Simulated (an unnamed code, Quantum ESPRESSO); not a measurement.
# Quantum ESPRESSO and the unnamed code on the carriers of NaMgBr3 (invented, perovskite type)

How far can the band-edge numbers of NaMgBr3 (invented, perovskite type) be trusted? Compute them twice, with different programs.

Calculated with Quantum ESPRESSO 7.5 and the unnamed code; DFT PBE, scalar-relativistic, plane waves, GBRV ultrasoft pseudopotentials, in the first sound run; inputs show where later runs differ.

### Step 1. Starting point

The structure is cubic, space group Pm-3m (No. 221). The conventional cell has a = 5.311 Å, b = 5.311 Å, c = 5.311 Å, α = 90.00°, β = 90.00°, γ = 90.00°. Nearest to Na lie 12 Br at 3.76 Å. Nearest to Mg lie 6 Br at 2.66 Å. Br has 2 Mg at 2.66 Å and 4 Na at 3.76 Å nearest. Farther neighbours and most contacts between anions are not listed.

### Step 2. Ground state, Quantum ESPRESSO

The self-consistent density of the unstrained cell, on which its band runs build.

Contents of scf.in:

```
&control
   calculation = 'scf'
   prefix = 'x'
   outdir = './tmp'
   pseudo_dir = './pseudo'
   tprnfor = .true.
   tstress = .true.
/
&system
   ibrav = 0
   nat = 5
   ntyp = 3
   ecutwfc = 45.0
   ecutrho = 270.0
   occupations = 'fixed'
   nbnd = 22
/
&electrons
   conv_thr = 1.0d-12
   mixing_beta = 0.7
   electron_maxstep = 100
/
ATOMIC_SPECIES
 Na     22.9898  Na.upf
 Mg     24.3050  Mg.upf
 Br     79.9040  Br.upf
CELL_PARAMETERS angstrom
     5.311130960    0.000000000    0.000000000
     0.000000000    5.311130960    0.000000000
     0.000000000    0.000000000    5.311130960
ATOMIC_POSITIONS crystal
 Na     0.000000000   0.000000000   0.000000000
 Mg     0.500000000   0.500000000   0.500000000
 Br     0.500000000   0.500000000   0.000000000
 Br     0.500000000   0.000000000   0.500000000
 Br     0.000000000   0.500000000   0.500000000
K_POINTS automatic
 4 4 4 0 0 0
```

Launch:

```
> OMP_NUM_THREADS=1 mpirun -n 4 pw.x -nk 4 -in scf.in > scf.out
```

Output:

```text
Program PWSCF v.7.5

     This program is part of the open-source Quantum ESPRESSO suite
     for quantum simulation of materials; please cite
         "P. Giannozzi et al., J. Phys.:Condens. Matter 21 395502 (2009);
         "P. Giannozzi et al., J. Phys.:Condens. Matter 29 465901 (2017);
         "P. Giannozzi et al., J. Chem. Phys. 152 154105 (2020);
     in publications or presentations arising from this work. More details at

     Message from routine setup:
     using ibrav=0 with symmetry is DISCOURAGED, use correct ibrav instead

     G-vector sticks info
     --------------------
     sticks:   dense  smooth     PW     G-vecs:    dense   smooth      PW
     Sum        2161    1449    421                75445    41347    6619

     Using Slab Decomposition

     bravais-lattice index     =            0
     lattice parameter (alat)  =      10.0366  a.u.
     unit-cell volume          =    1011.0151 (a.u.)^3
     number of atoms/cell      =            5
     number of atomic types    =            3
     number of electrons       =        40.00
     number of Kohn-Sham states=           22
     kinetic-energy cutoff     =      45.0000  Ry
     charge density cutoff     =     270.0000  Ry
     scf convergence threshold =      1.0E-12
     mixing beta               =       0.7000
     number of iterations used =            8  plain     mixing
     Exchange-correlation=  SLA  PW   PBX  PBC
                           (   1   4   3   4   0   0   0)

     celldm(1)=  10.036583  celldm(2)=   0.000000  celldm(3)=   0.000000
     celldm(4)=   0.000000  celldm(5)=   0.000000  celldm(6)=   0.000000

     crystal axes: (cart. coord. in units of alat)
               a(1) = (   1.000000   0.000000   0.000000 )
               a(2) = (   0.000000   1.000000   0.000000 )
               a(3) = (   0.000000   0.000000   1.000000 )

     reciprocal axes: (cart. coord. in units 2 pi/alat)
               b(1) = (  1.000000  0.000000  0.000000 )
               b(2) = (  0.000000  1.000000  0.000000 )
               b(3) = (  0.000000  0.000000  1.000000 )

     PseudoPot. # 1 for Na read from file:
     ./pseudo/Na.upf
     Pseudo is Ultrasoft, Zval =  9.0
     Using radial grid of  819 points,  5 beta functions with:
                l(1) =   0
                l(2) =   0
                l(3) =   1
                l(4) =   1
                l(5) =   2
     Q(r) pseudized with  8 coefficients,  rinner =    1.250   1.250   1.250
                                                       1.250   1.250

     PseudoPot. # 2 for Mg read from file:
     ./pseudo/Mg.upf
     Pseudo is Ultrasoft, Zval = 10.0
     Using radial grid of  821 points,  7 beta functions with:
                l(1) =   0
                l(2) =   0
                l(3) =   0
                l(4) =   1
                l(5) =   1
                l(6) =   2
                l(7) =   2
     Q(r) pseudized with  8 coefficients,  rinner =    1.200   1.200   1.200
                                                       1.200   1.200

     PseudoPot. # 3 for Br read from file:
     ./pseudo/Br.upf
     Pseudo is Ultrasoft + core correction, Zval =  7.0
     Using radial grid of  879 points,  6 beta functions with:
                l(1) =   0
                l(2) =   0
                l(3) =   1
                l(4) =   1
                l(5) =   2
                l(6) =   2
     Q(r) pseudized with  8 coefficients,  rinner =    1.100   1.100   1.100
                                                       1.100   1.100

     atomic species   valence    mass     pseudopotential
     Na                9.00    22.98980     Na( 1.00)
     Mg               10.00    24.30500     Mg( 1.00)
     Br                7.00    79.90400     Br( 1.00)

     48 Sym. Ops., with inversion, found

   Cartesian axes

     site n.     atom                  positions (alat units)
         1        Na     tau(   1) = (   0.0000000   0.0000000   0.0000000  )
         2        Mg     tau(   2) = (   0.5000000   0.5000000   0.5000000  )
         3        Br     tau(   3) = (   0.5000000   0.5000000   0.0000000  )
         4        Br     tau(   4) = (   0.5000000   0.0000000   0.5000000  )
         5        Br     tau(   5) = (   0.0000000   0.5000000   0.5000000  )

     number of k points=    10
                       cart. coord. in units 2pi/alat
        k(    1) = (   0.0000000   0.0000000   0.0000000), wk =   0.0312500
        k(    2) = (   0.0000000   0.0000000   0.2500000), wk =   0.1875000
        k(    3) = (   0.0000000   0.0000000  -0.5000000), wk =   0.0937500
        k(    4) = (   0.0000000   0.2500000   0.2500000), wk =   0.3750000
        k(    5) = (   0.0000000   0.2500000  -0.5000000), wk =   0.3750000
        k(    6) = (   0.0000000  -0.5000000  -0.5000000), wk =   0.0937500
        k(    7) = (   0.2500000   0.2500000   0.2500000), wk =   0.2500000
        k(    8) = (   0.2500000   0.2500000  -0.5000000), wk =   0.3750000
        k(    9) = (   0.2500000  -0.5000000  -0.5000000), wk =   0.1875000
        k(   10) = (  -0.5000000  -0.5000000  -0.5000000), wk =   0.0312500

     Dense  grid:    75445 G-vectors     FFT dimensions: (  54,  54,  54)

     Smooth grid:    41347 G-vectors     FFT dimensions: (  45,  45,  45)

     Initial potential from superposition of free atoms

     starting charge      39.6934, renormalised to      40.0000
     Starting wfcs are   22 randomized atomic wfcs

     per-process dynamical memory:    58.4 Mb

     Self-consistent Calculation

     iteration #  1     ecut=    45.00 Ry     beta= 0.70
     Davidson diagonalization with overlap
     ethr =  1.00E-02,  avg # of iterations =  2.6

     Threshold (ethr) on eigenvalues was too large:
     Diagonalizing with lowered threshold

     Davidson diagonalization with overlap
     ethr =  4.37E-04,  avg # of iterations =  2.3

     total energy              =    -361.67282217 Ry
     estimated scf accuracy    <       0.15814102 Ry

     iteration #  2     ecut=    45.00 Ry     beta= 0.70
     Davidson diagonalization with overlap
     ethr =  3.95E-04,  avg # of iterations =  2.1

     total energy              =    -361.71171851 Ry
     estimated scf accuracy    <       0.02065276 Ry

     iteration #  3     ecut=    45.00 Ry     beta= 0.70
     Davidson diagonalization with overlap
     ethr =  5.16E-05,  avg # of iterations =  2.3

     total energy              =    -361.71477349 Ry
     estimated scf accuracy    <       0.00065722 Ry

     iteration #  4     ecut=    45.00 Ry     beta= 0.70
     Davidson diagonalization with overlap
     ethr =  1.64E-06,  avg # of iterations =  4.5

     total energy              =    -361.71485601 Ry
     estimated scf accuracy    <       0.00005482 Ry

     iteration #  5     ecut=    45.00 Ry     beta= 0.70
     Davidson diagonalization with overlap
     ethr =  1.37E-07,  avg # of iterations =  2.0

     total energy              =    -361.71486242 Ry
     estimated scf accuracy    <       0.00000412 Ry

     iteration #  6     ecut=    45.00 Ry     beta= 0.70
     Davidson diagonalization with overlap
     ethr =  1.03E-08,  avg # of iterations =  3.0

     total energy              =    -361.71486456 Ry
     estimated scf accuracy    <       0.00000103 Ry

     iteration #  7     ecut=    45.00 Ry     beta= 0.70
     Davidson diagonalization with overlap
     ethr =  2.56E-09,  avg # of iterations =  2.0

     total energy              =    -361.71486475 Ry
     estimated scf accuracy    <       0.00000002 Ry

     iteration #  8     ecut=    45.00 Ry     beta= 0.70
     Davidson diagonalization with overlap
     ethr =  4.30E-11,  avg # of iterations =  4.1

     total energy              =    -361.71486477 Ry
     estimated scf accuracy    <          5.6E-09 Ry

     iteration #  9     ecut=    45.00 Ry     beta= 0.70
     Davidson diagonalization with overlap
     ethr =  1.40E-11,  avg # of iterations =  2.0

     total energy              =    -361.71486477 Ry
     estimated scf accuracy    <          1.9E-11 Ry

     iteration # 10     ecut=    45.00 Ry     beta= 0.70
     Davidson diagonalization with overlap
     ethr =  1.00E-13,  avg # of iterations =  5.9

     total energy              =    -361.71486477 Ry
     estimated scf accuracy    <          1.2E-11 Ry

     iteration # 11     ecut=    45.00 Ry     beta= 0.70
     Davidson diagonalization with overlap
     ethr =  1.00E-13,  avg # of iterations =  3.1

     End of self-consistent calculation

          k = 0.0000 0.0000 0.0000 (  5137 PWs)   bands (ev):

   -73.1657 -49.7445 -39.9291 -39.9291 -39.9291 -21.6438 -21.6438 -21.6438
   -11.9337 -11.1797 -11.1797  -1.2288  -1.2288  -1.2288   1.0765   1.0765
     1.0765   1.3437   1.3437   1.3437   4.6162   5.0798

          k = 0.0000 0.0000 0.2500 (  5161 PWs)   bands (ev):

   -73.1657 -49.7445 -39.9292 -39.9291 -39.9291 -21.6439 -21.6438 -21.6438
   -11.8432 -11.2760 -11.1767  -1.1220  -1.1020  -1.1020   0.6785   0.8855
     0.8855   0.9664   1.2664   1.2664   5.5475   5.7785

          k = 0.0000 0.0000-0.5000 (  5110 PWs)   bands (ev):

   -73.1657 -49.7445 -39.9292 -39.9291 -39.9291 -21.6440 -21.6438 -21.6438
   -11.6988 -11.4263 -11.1737  -0.9410  -0.9410  -0.9094   0.0489   0.6096
     0.6096   0.8628   1.2520   1.2520   6.8586   6.9085

          k = 0.0000 0.2500 0.2500 (  5169 PWs)   bands (ev):

   -73.1657 -49.7445 -39.9292 -39.9292 -39.9291 -21.6439 -21.6439 -21.6438
   -11.7591 -11.3013 -11.2313  -1.5635  -0.9700  -0.4803   0.0370   0.7654
     0.8476   1.0398   1.0581   1.4361   6.1195   6.3629

          k = 0.0000 0.2500-0.5000 (  5166 PWs)   bands (ev):

   -73.1657 -49.7445 -39.9292 -39.9292 -39.9291 -21.6440 -21.6439 -21.6438
   -11.6196 -11.4210 -11.2469  -1.7025  -0.7986  -0.3437  -0.0263   0.4766
     0.6268   0.9683   1.0376   1.4927   7.0308   7.3743

          k = 0.0000-0.5000-0.5000 (  5216 PWs)   bands (ev):

   -73.1657 -49.7445 -39.9292 -39.9292 -39.9292 -21.6440 -21.6440 -21.6438
   -11.4447 -11.4158 -11.4158  -1.9993  -0.6116  -0.6054   0.4851   0.4851
     0.6443   0.6443   0.7468   1.8593   7.1259   8.8231

          k = 0.2500 0.2500 0.2500 (  5166 PWs)   bands (ev):

   -73.1657 -49.7445 -39.9292 -39.9292 -39.9292 -21.6439 -21.6439 -21.6439
   -11.6849 -11.2974 -11.2974  -2.0096  -0.3940  -0.3940  -0.0660   0.3082
     0.3082   1.4440   1.4451   1.4451   6.4595   6.6057

          k = 0.2500 0.2500-0.5000 (  5128 PWs)   bands (ev):

   -73.1657 -49.7445 -39.9292 -39.9292 -39.9291 -21.6440 -21.6439 -21.6439
   -11.5582 -11.4161 -11.2936  -2.2458  -0.3656  -0.1566  -0.1362  -0.0868
     0.5635   1.3386   1.4535   1.5761   6.6262   7.4732

          k = 0.2500-0.5000-0.5000 (  5140 PWs)   bands (ev):

   -73.1657 -49.7445 -39.9292 -39.9292 -39.9291 -21.6440 -21.6440 -21.6439
   -11.4258 -11.4112 -11.4112  -2.5600  -0.5647  -0.2170  -0.2170   0.1661
     0.7538   1.4551   1.4551   1.8656   6.2667   8.1495

          k =-0.5000-0.5000-0.5000 (  5232 PWs)   bands (ev):

   -73.1657 -49.7445 -39.9292 -39.9292 -39.9292 -21.6440 -21.6440 -21.6440
   -11.4066 -11.4066 -11.4066  -2.9126  -0.5158  -0.5158  -0.5158   0.7609
     0.7609   1.8720   1.8720   1.8720   5.7578   7.7250

     highest occupied, lowest unoccupied level (ev):     1.8720    4.6162

!    total energy              =    -361.71486477 Ry
     estimated scf accuracy    <          4.9E-13 Ry

     The total energy is the sum of the following terms:
     one-electron contribution =    -217.70910166 Ry
     hartree contribution      =     115.93443427 Ry
     xc contribution           =    -109.81658496 Ry
     ewald contribution        =    -150.12361241 Ry

     convergence has been achieved in  11 iterations

     Forces acting on atoms (cartesian axes, Ry/au):

     atom    1 type  1   force =     0.00000000    0.00000000    0.00000000
     atom    2 type  2   force =     0.00000000    0.00000000    0.00000000
     atom    3 type  3   force =     0.00000000    0.00000000    0.00000000
     atom    4 type  3   force =     0.00000000    0.00000000    0.00000000
     atom    5 type  3   force =     0.00000000    0.00000000    0.00000000

     Total force =     0.000000     Total SCF correction =     0.000000

     Computing stress (Cartesian axis) and pressure

          total   stress  (Ry/bohr**3)                   (kbar)     P=        0.01
   0.00000007   0.00000000   0.00000000            0.01        0.00        0.00
   0.00000000   0.00000007   0.00000000            0.00        0.01        0.00
   0.00000000   0.00000000   0.00000007            0.00        0.00        0.01

     Writing all to output data dir ./tmp/x.save/ :
     XML data file, charge density, pseudopotentials, collected wavefunctions

   JOB DONE.
```

Run time: 15 s. Hardware: 4 MPI ranks of Arm Neoverse V1, shared host; peak memory 0.18 GiB; 61 s of CPU time.

A gap read on the k-mesh alone can miss the band edges.

Numbers from this step:

| Item | Value |
| --- | --- |
| free energy | -4921.3814 eV |
| energy per atom | -984.2763 eV |
| volume per atom | 29.96 Å³ |
| pressure | 0.001 GPa |
| gap on the ground-state mesh | 2.744 eV |

At this level the gap is 2.74 eV on the k-mesh of the self-consistent run, which can miss the band edges.

(Part 1 of 6 ends here.)

[Launcher and loader lines and one remark on files are left out of these logs.]

[Logs are printed without paths, hosts, clocks, repeated set-up lines and the standing remarks that a program may print on its own settings, such as how far it seeks lower states.]

[Hosts, paths, dates, database ids (printed as entryN), source tags and the programs' standing remarks are cut or masked in the printed files.]
